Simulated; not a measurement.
# Ca chain started as a zigzag: period, moment and channels by functional

Aim: how far do the period, the moment and the conductance of the Ca chain started as a zigzag depend on the functional, the datasets and spin-orbit coupling, and at what cost?

Method: DFT PBE, plane waves, PAW; relaxation of a chain's period, in the first sound run; inputs show where later runs differ.

Most raw output is cut from this account.

In doubt: warnings of the run leave room for a lower electronic state (steps 2, 4, 6, 8), so energies may not be the lowest and differences between runs may mislead.

### 1. Starting point

The cell holds 2 atoms: 2 Ca. Its edges and angles: a = 13.500 Å, b = 12.000 Å, c = 5.905 Å, α = 90.0°, β = 90.0°, γ = 90.0°. Vacuum lies along a and b. The structure's axis is c.

### 2. Relaxation of atoms and period, level PBE, cutoff 420 eV

Band widths follow the bond lengths, so the chain is relaxed first. The atoms and the third cell vector are free; the box across stays fixed as vacuum. Moments are seeded so that a magnetic state can form if it lies lower. A Fermi-Dirac smearing is set since the result may be a metal. The pressure printed is a third of the stress's trace over the whole box, vacuum included; only the stress along the axis is relaxed.

The input, input.yaml:

```yaml
crystal:
  lattice:
    - [13.5, 0.0, 0.0]
    - [0.0, 12.0, 0.0]
    - [0.0, 0.0, 5.905153501]
  atoms:
    - { symbol: Ca, position: [0.441855078, 0.5, 0.0], spin: 0.5 }
    - { symbol: Ca, position: [0.558144922, 0.5, 0.5], spin: 0.5 }
magnetization:
  spin_polarized: true
kpoints:
  mp_grid: { grid: [1, 1, 14] }
scf:
  occupations: { method: fermi_dirac, width: 0.05 }
hamiltonian:
  xc: pbe
relax:
  cell: { fix: [a, b, alpha, beta, gamma] }
  max_steps: 60
```

Started as:

```sh
$ dft run input.yaml --threads 8 --pin off --max-ram 16384MiB --backend cpu --events-out ev --progress --plain --runs-dir out
```

It took 37 s on 8 threads of Intel Xeon 6975P-C (Granite Rapids), shared host; peak memory 1.3 GiB; 4.2 min of CPU time.

Relaxation path:

```csv
step,energy less that of the first step (eV),largest force component (eV/Å),pressure (GPa),volume (Å³)
1,0.0000,0.7073,0.21,956.63
2,-0.2201,0.5402,0.12,957.61
3,-0.3601,0.1923,0.00,955.29
4,-0.4007,0.0198,-0.06,942.10
5,-0.4765,0.0355,-0.11,894.27
6,-0.5198,0.1353,-0.16,866.85
7,-0.6259,0.1797,-0.20,820.77
8,-0.7498,0.2193,-0.22,774.61
9,-0.8814,0.2517,-0.24,728.43
10,-1.0379,0.1810,-0.17,681.83
11,-1.1154,0.1128,-0.07,641.16
12,-1.0607,0.5003,0.14,633.12
13,-1.1235,0.0517,0.02,618.83
14,-1.1267,0.0118,0.01,628.35
15,-1.1268,0.0007,0.01,627.50
16*,-1.1263,0.0008,0.01,627.50
```

Relaxation steps marked * repeat the geometry before them on a plane-wave basis chosen anew for their cell, so energy and pressure can jump there. Relaxation step 12 was tried and not accepted.

Forces are held to the 8 operations that the run works with; a distortion that breaks them can't arise in this run.

```csv
cell as run,before,after,change
c (Å),5.905,3.873,-34.4 %
```

The atoms that moved most (Å, along periodic axes as changes of fractional coordinates times the final cell, across vacuum about the mean position):

```csv
atom,dx,dy,dz,length
Ca1,-0.801,0.000,0.000,0.801
Ca2,0.801,0.000,0.000,0.801
```

The relaxed structure:

```cif
data_structure
_symmetry_space_group_name_H-M 'P 1'
_symmetry_Int_Tables_number 1
_cell_length_a 13.5000
_cell_length_b 12.0000
_cell_length_c 3.8735
_cell_angle_alpha 90.000
_cell_angle_beta 90.000
_cell_angle_gamma 90.000
_cell_volume 627.50
loop_
_atom_site_label
_atom_site_type_symbol
_atom_site_fract_x
_atom_site_fract_y
_atom_site_fract_z
_atom_site_occupancy
Ca1 Ca 0.38251 0.50000 0.00000 1
Ca2 Ca 0.61749 0.50000 0.50000 1
```

Numbers from this step:

- energy at zero smearing: -3631.4147 eV
- cell length along the wire: 3.873 Å

The cell's length comes to 3.873 Å with no moment. That is -34 % against the start, more than a small adjustment.

### 3. The wire at its relaxed period, level PBE, k-mesh 1×1×21

This step: DFT PBE, plane waves, PAW; channels and complex bands of a perfect chain.

At the relaxed period the Bloch states of the perfect chain are found at each energy: those that move forward count the open channels, and those that decay describe how a disturbance dies away inside the wire itself. An energy step of 0.035 eV is under the 0.039 eV that the program asks for its thermal average at 300 K.

The input, input.yaml:

```yaml
crystal:
  lattice:
    - [13.5, 0.0, 0.0]
    - [0.0, 12.0, 0.0]
    - [0.0, 0.0, 3.8734811703]
  atoms:
    - { symbol: Ca, position: [0.382506868, 0.5, 0.0] }
    - { symbol: Ca, position: [0.617493132, 0.5, 0.5] }
kpoints:
  mp_grid: { grid: [1, 1, 21] }
  band_path: { path: ["Γ", Z], npoints: 60 }
scf:
  occupations: { method: fermi_dirac, width: 0.05 }
hamiltonian:
  xc: pbe
output:
  transmission:
    e_range: [-2, 2]
    de: 0.035
    kmesh: [1, 1]
    reduced_basis: true
    leads: [[0, 0]]
  dos: { projected: true, e_range: [-6, 4] }
  write_potential: true
  write_density: true
  volumetric_format: npy
  elf: true
```

It took 37 s on 8 threads; peak memory 1.9 GiB; 3.6 min of CPU time.

This step gave:

```
energy at zero smearing                                  : -3631.4221 eV
channels at the energy nearest the Fermi level, one spin : 2
conductance of the lead as this run defines it           : 2.503 G₀
band gap                                                 : 0 eV
```

Open channels of the lead, one spin against energy, zero at the Fermi level:

```csv
energy (eV),"open channels of the lead, one spin"
-2.000,1
-1.790,1
-1.615,1
-1.405,1
-1.195,2
-0.985,2
-0.810,2
-0.600,2
-0.390,2
-0.215,2
-0.005,2
0.205,1
0.415,3
0.590,4
0.800,2
1.010,2
1.185,2
1.395,4
1.605,2
1.815,2
```

The slowest values at each energy, most degenerate partners merged, listed up to 1.5 1/Å. The Im kz of the slowest decaying states by energy, zero at the Fermi level:

```csv
energy (eV),decay 1 (Å⁻¹),decay 2 (Å⁻¹),decay 3 (Å⁻¹),decay 4 (Å⁻¹)
-2.000,0.363,0.847,0.868,0.900
-1.790,0.301,0.817,0.830,0.869
-1.615,0.236,0.790,0.795,0.843
-1.405,0.113,0.751,0.758,0.810
-1.195,0.703,0.723,0.776,0.802
-0.985,0.650,0.687,0.740,0.762
-0.810,0.600,0.654,0.709,0.727
-0.600,0.529,0.612,0.668,0.681
-0.390,0.440,0.565,0.624,0.632
-0.215,0.337,0.521,0.584,0.586
-0.005,0.0130,0.460,0.521,0.524
0.205,0.0315,0.378,0.440,0.452
0.415,0.228,0.330,0.364,0.376
0.590,0.176,0.238,0.267,0.407
0.800,0.125,0.224,0.284,0.306
1.010,0.126,0.134,0.269,0.315
1.185,0.115,0.266,0.269,0.292
1.395,0.175,0.220,0.301,0.329
1.605,0.127,0.162,0.272,0.299
1.815,0.175,0.200,0.237,0.265
```

Electronic bands along the path, in eV, zero at the Fermi level:

```csv
point,band 9,band 10,band 11,band 12,band 13,band 14
Γ,-2.72,-1.34,0.00,0.49,0.65,0.78
halfway,-2.01,-0.61,0.22,0.55,0.57,0.94
Z,-0.40,-0.40,0.56,0.56,0.63,0.63
```

Valence density in the ca plane at fractional y = 0.500, with atoms of Ca within 0.2 Å of it. It is the smooth field of the valence electrons, not physical close to the nuclei.

Ten steps, logarithmic in the rise over the least value, from '_' (0.0 e/Å³) to '@' (6.3 e/Å³), each cell a mean:
```
____________________________
____________________________
____________________________
____________________________
____________________________
____________________________
________............________
........--==****++==::......
....::--++%%@@@@@@##++::....
....::--++%%@@@@@@##++::....
......::--==****++==::::....
............::::::..........
::::::..................::::
####++--::..........::==**##
@@@@%%++--........::--**%%@@
%%%%**==::..........::++##%%
==--::................::--==
____________________________
____________________________
____________________________
____________________________
____________________________
____________________________
____________________________
```
Columns run along c (3.9 Å), rows up along a (13.5 Å). Atoms in or near the plane, at fractional coordinates: Ca at (0.00, 0.38), Ca at (0.50, 0.62).

ELF in the ca plane at fractional y = 0.500, with atoms of Ca within 0.2 Å of it. It is the smooth field of the valence electrons, not physical close to the nuclei.

Ten even steps from '0' (0.00) to '9' (0.91), each cell a mean:
```
00000000000000
00000000000000
00000001000000
22222222222222
66655554555566
88875433346788
99731000012489
97312567641148
85126998985126
85126998985126
87312466531257
66553222224566
21124677763211
88621478621378
89961268512799
99741379611589
43212699841124
11136899975211
44567788877654
44444455544444
22222111112222
00000000000000
00000000000000
00000000000000
```
Columns run along c (3.9 Å), rows up along a (13.5 Å). Atoms in or near the plane, at fractional coordinates: Ca at (0.00, 0.38), Ca at (0.50, 0.62).

Electrostatic potential energy in the ca plane at fractional y = 0.500, with atoms of Ca within 0.2 Å of it. With pseudopotentials it is smooth inside the atoms' cores, unlike the true potential.

Ten even steps from '0' (-61 eV) to '9' (1 eV), each cell a mean:
```
99999999999999
99999999999999
99999999999999
99999999999999
99999999999999
99999999999999
99999998999999
99998765678999
99986200036899
99986200036899
99998765678999
99999999999999
88999999999988
34689999998753
00368999998510
12578999998642
77889999999887
99999999999999
99999999999999
99999999999999
99999999999999
99999999999999
99999999999999
99999999999999
```
Columns run along c (3.9 Å; values clipped at the 3rd and 97th percentile), rows up along a (13.5 Å). Atoms in or near the plane, at fractional coordinates: Ca at (0.00, 0.38), Ca at (0.50, 0.62).

By hand: the program gives 1.1972 × 10^14 S/m² over the cell's cross-section of 162.00 Å² = 1.620 × 10^-18 m², so one cell conducts 1.939 × 10^-4 S. Divided by G0 = 2e²/h = 7.748 × 10^-5 S this is 2.50 G0, a resistance of 5.16 kΩ.

At the computed energy nearest the Fermi level there are 2 channels a spin, and the thermal average gives 2.50 G₀.

### 4. Relaxing the period

This step: DFT LDA, plane waves, PAW; relaxation of a chain's period.

The relaxation is repeated under another functional. LDA has no gradient terms and tends to overbind, so it marks the short end of the likely bond lengths.

The input, input.yaml:

```yaml
crystal:
  lattice:
    - [13.5, 0.0, 0.0]
    - [0.0, 12.0, 0.0]
    - [0.0, 0.0, 5.905153501]
  atoms:
    - { symbol: Ca, position: [0.441855078, 0.5, 0.0], spin: 0.5 }
    - { symbol: Ca, position: [0.558144922, 0.5, 0.5], spin: 0.5 }
magnetization:
  spin_polarized: true
kpoints:
  mp_grid: { grid: [1, 1, 14] }
scf:
  occupations: { method: fermi_dirac, width: 0.05 }
hamiltonian:
  xc: lda
relax:
  cell: { fix: [a, b, alpha, beta, gamma] }
  max_steps: 60
```

Elapsed: 26 s, on 8 threads; peak memory 1.2 GiB; 2.8 min of CPU time.

Step by step:

```csv
step,energy less that of the first step (eV),largest force component (eV/Å),pressure (GPa),volume (Å³)
1,0.0000,0.7303,0.17,956.63
2,-0.1976,0.4002,0.06,950.70
3,-0.2983,0.0989,-0.04,937.23
4,-0.3410,0.0561,-0.11,912.73
5,-0.4338,0.0906,-0.15,864.90
6,-0.5574,0.0688,-0.17,818.54
7,-0.7089,0.0233,-0.17,771.18
8,-0.8679,0.1033,-0.21,723.35
9,-1.0227,0.1129,-0.18,675.52
10,-1.1269,0.1005,-0.09,627.69
11,-1.1291,0.1895,0.11,596.09
12,-1.1413,0.0666,0.00,604.32
13,-1.1430,0.0144,0.00,606.78
14,-1.1431,0.0015,0.01,607.35
15*,-1.1430,0.0015,0.01,607.35
```

Relaxation steps marked * repeat the geometry before them on a plane-wave basis chosen anew for their cell, so energy and pressure can jump there.

Forces are held to the 8 operations that the run works with; a distortion that breaks them can't arise in this run.

```csv
cell as run,before,after,change
c (Å),5.905,3.749,-36.5 %
```

The atoms that moved most (Å, along periodic axes as changes of fractional coordinates times the final cell, across vacuum about the mean position):

```csv
atom,dx,dy,dz,length
Ca1,-0.753,0.000,0.000,0.753
Ca2,0.753,0.000,0.000,0.753
```

The relaxed structure:

```
Ca
1.0
    13.50000    0.00000    0.00000
     0.00000   12.00000    0.00000
     0.00000    0.00000    3.74908
Ca
2
Direct
  0.38611 0.50000 0.00000
  0.61389 0.50000 0.50000
```

The cell's length comes to 3.749 Å, -3.2 % against the first run, with no moment. That is -37 % against the start, more than a small adjustment.

### 5. Bands of the perfect wire, level LDA, k-mesh 1×1×22

This step: DFT LDA, plane waves, PAW; channels and complex bands of a perfect chain.

The channels are counted again under LDA, at the period that it gave.

The input, input.yaml:

```yaml
crystal:
  lattice:
    - [13.5, 0.0, 0.0]
    - [0.0, 12.0, 0.0]
    - [0.0, 0.0, 3.74908073]
  atoms:
    - { symbol: Ca, position: [0.386110742, 0.5, 0.0] }
    - { symbol: Ca, position: [0.613889258, 0.5, 0.5] }
kpoints:
  mp_grid: { grid: [1, 1, 22] }
  band_path: { path: ["Γ", Z], npoints: 60 }
scf:
  occupations: { method: fermi_dirac, width: 0.05 }
hamiltonian:
  xc: lda
output:
  transmission:
    e_range: [-2, 2]
    de: 0.035
    kmesh: [1, 1]
    reduced_basis: true
    leads: [[0, 0]]
  dos: { projected: true, e_range: [-6, 4] }
```

Elapsed: 33 s, on 8 threads; peak memory 1.8 GiB; 3.2 min of CPU time.

The open channels of the lead, one spin by energy, zero at the Fermi level:

```csv
energy (eV),"open channels of the lead, one spin"
-2.00,1
-1.90,1
-1.79,1
-1.69,1
-1.58,1
-1.48,1
-1.37,1
-1.23,2
-1.12,2
-1.02,2
-0.92,2
-0.81,2
-0.70,2
-0.60,2
-0.49,2
-0.39,2
-0.28,2
-0.18,2
-0.07,2
-0.01,3
0.07,3
0.17,1
0.28,1
0.38,3
0.48,3
0.59,4
0.69,3
0.80,2
0.91,2
1.01,2
1.11,2
1.22,2
1.36,2
1.47,5
1.57,2
1.68,2
1.78,2
1.89,2
1.99,3
```

At the computed energy nearest the Fermi level there are 3 channels a spin, and the thermal average gives 2.57 G₀.

### 6. Relaxation of atoms and period

This step: DFT PBEsol, plane waves, PAW; relaxation of a chain's period.

The relaxation is repeated under another functional. PBEsol weakens PBE's gradient terms and usually lands between LDA and PBE.

The input, input.yaml:

```yaml
crystal:
  lattice:
    - [13.5, 0.0, 0.0]
    - [0.0, 12.0, 0.0]
    - [0.0, 0.0, 5.905153501]
  atoms:
    - { symbol: Ca, position: [0.441855078, 0.5, 0.0], spin: 0.5 }
    - { symbol: Ca, position: [0.558144922, 0.5, 0.5], spin: 0.5 }
magnetization:
  spin_polarized: true
kpoints:
  mp_grid: { grid: [1, 1, 14] }
scf:
  occupations: { method: fermi_dirac, width: 0.05 }
hamiltonian:
  xc: pbesol
relax:
  cell: { fix: [a, b, alpha, beta, gamma] }
  max_steps: 60
```

Elapsed: 42 s, on 8 threads; peak memory 1.3 GiB; 4.7 min of CPU time.

The steps of the relaxation:

```csv
step,energy less that of the first step (eV),largest force component (eV/Å),pressure (GPa),volume (Å³)
1,0.0000,0.6616,0.19,956.63
2,-0.1985,0.5007,0.10,956.09
3,-0.3253,0.1606,-0.02,951.68
4,-0.3638,0.0028,-0.08,936.35
5,-0.4482,0.0467,-0.12,888.52
6,-0.5111,0.2020,-0.20,849.22
7,-0.6323,0.2491,-0.24,802.15
8,-0.7672,0.2911,-0.26,754.90
9,-0.9014,0.3382,-0.27,707.81
10,-1.0910,0.2182,-0.17,659.98
11,-1.1415,0.1396,-0.09,638.16
12,-1.1503,0.1911,0.07,618.60
13,-1.1538,0.1272,-0.05,622.16
14,-1.1605,0.0251,0.01,615.25
15,-1.1612,0.0050,0.01,618.27
16*,-1.1611,0.0050,0.01,618.27
```

Relaxation steps marked * repeat the geometry before them on a plane-wave basis chosen anew for their cell, so energy and pressure can jump there.

Forces are held to the 8 operations that the run works with; a distortion that breaks them can't arise in this run.

```csv
cell as run,before,after,change
c (Å),5.905,3.816,-35.4 %
```

The atoms that moved most (Å, along periodic axes as changes of fractional coordinates times the final cell, across vacuum about the mean position):

```csv
atom,dx,dy,dz,length
Ca1,-0.780,0.000,0.000,0.780
Ca2,0.780,0.000,0.000,0.780
```

Final coordinates:

```xyz
2
Lattice="13.5000 0.0000 0.0000 0.0000 12.0000 0.0000 0.0000 0.0000 3.8165" Properties=species:S:1:pos:R:3
Ca    5.1851    6.0000    0.0000
Ca    8.3149    6.0000    1.9082
```

The cell's length comes to 3.816 Å, -1.5 % against the first run, with no moment. That is -35 % against the start, more than a small adjustment.

### 7. The wire at its relaxed period, level PBEsol, k-mesh 1×1×21

This step: DFT PBEsol, plane waves, PAW; channels and complex bands of a perfect chain.

The channels are counted again under PBEsol, at the period that it gave.

The input, input.yaml:

```yaml
crystal:
  lattice:
    - [13.5, 0.0, 0.0]
    - [0.0, 12.0, 0.0]
    - [0.0, 0.0, 3.8164722071]
  atoms:
    - { symbol: Ca, position: [0.384084723, 0.5, 0.0] }
    - { symbol: Ca, position: [0.615915277, 0.5, 0.5] }
kpoints:
  mp_grid: { grid: [1, 1, 21] }
  band_path: { path: ["Γ", Z], npoints: 60 }
scf:
  occupations: { method: fermi_dirac, width: 0.05 }
hamiltonian:
  xc: pbesol
output:
  transmission:
    e_range: [-2, 2]
    de: 0.035
    kmesh: [1, 1]
    reduced_basis: true
    leads: [[0, 0]]
  dos: { projected: true, e_range: [-6, 4] }
```

It took 36 s on 8 threads; peak memory 1.9 GiB.

At the computed energy nearest the Fermi level there are 3 channels a spin, and the thermal average gives 2.64 G₀.

For the conductance of the lead as this run defines it, step 3 gave 2.50 G₀; this run, with PBEsol and another cell, gives 2.64 G₀ (+5 %).

### 8. The relaxed wire

This step: DFT RPBE, plane waves, PAW; relaxation of a chain's period.

The relaxation is repeated under another functional. RPBE strengthens the exchange enhancement and tends to longer, weaker bonds than PBE.

The input, input.yaml:

```yaml
crystal:
  lattice:
    - [13.5, 0.0, 0.0]
    - [0.0, 12.0, 0.0]
    - [0.0, 0.0, 5.905153501]
  atoms:
    - { symbol: Ca, position: [0.441855078, 0.5, 0.0], spin: 0.5 }
    - { symbol: Ca, position: [0.558144922, 0.5, 0.5], spin: 0.5 }
magnetization:
  spin_polarized: true
kpoints:
  mp_grid: { grid: [1, 1, 14] }
scf:
  occupations: { method: fermi_dirac, width: 0.05 }
hamiltonian:
  xc: rpbe
relax:
  cell: { fix: [a, b, alpha, beta, gamma] }
  max_steps: 60
```

Run time: 37 s. Hardware: 8 threads; peak memory 1.3 GiB; 4.3 min of CPU time.

Step by step:

```csv
step,energy less that of the first step (eV),largest force component (eV/Å),pressure (GPa),volume (Å³)
1,0.0000,0.7491,0.24,956.63
2,-0.2373,0.5824,0.14,959.83
3,-0.3931,0.2292,0.02,959.44
4,-0.4398,0.0356,-0.05,948.48
5,-0.5087,0.0545,-0.11,900.65
6,-0.5380,0.0912,-0.13,882.72
7,-0.5722,0.1059,-0.14,865.35
8,-0.6921,0.0620,-0.16,819.12
9,-0.8262,0.0655,-0.13,771.87
10,-0.9638,0.0106,-0.15,725.20
11,-1.0774,0.0412,-0.10,677.37
12,-1.1128,0.0080,0.03,631.30
13,-1.1142,0.0084,0.01,640.43
14,-1.1128,0.0550,-0.01,638.72
15,-1.1143,0.0006,0.01,638.67
16*,-1.1136,0.0007,0.01,638.67
```

Relaxation steps marked * repeat the geometry before them on a plane-wave basis chosen anew for their cell, so energy and pressure can jump there. Relaxation step 14 was tried and not accepted.

Forces are held to the 8 operations that the run works with; a distortion that breaks them can't arise in this run.

```csv
cell as run,before,after,change
c (Å),5.905,3.942,-33.2 %
```

The atoms that moved most (Å, along periodic axes as changes of fractional coordinates times the final cell, across vacuum about the mean position):

```csv
atom,dx,dy,dz,length
Ca1,-0.828,0.000,0.000,0.828
Ca2,0.828,0.000,0.000,0.828
```

The relaxed structure:

```xyz
2
Lattice="13.5000 0.0000 0.0000 0.0000 12.0000 0.0000 0.0000 0.0000 3.9424" Properties=species:S:1:pos:R:3
Ca    5.1370    6.0000    0.0000
Ca    8.3630    6.0000    1.9712
```

The cell's length comes to 3.942 Å, +1.8 % against the first run, with no moment. That is -33 % against the start, more than a small adjustment.

[end of part 1 of 2]

[Logs are printed without paths, hosts, clocks, repeated set-up lines and the standing remarks that a program may print on its own settings, such as how far it seeks lower states.]

[Hosts, paths, dates, database ids (printed as entryN), source tags and the programs' standing remarks are cut or masked in the printed files.]
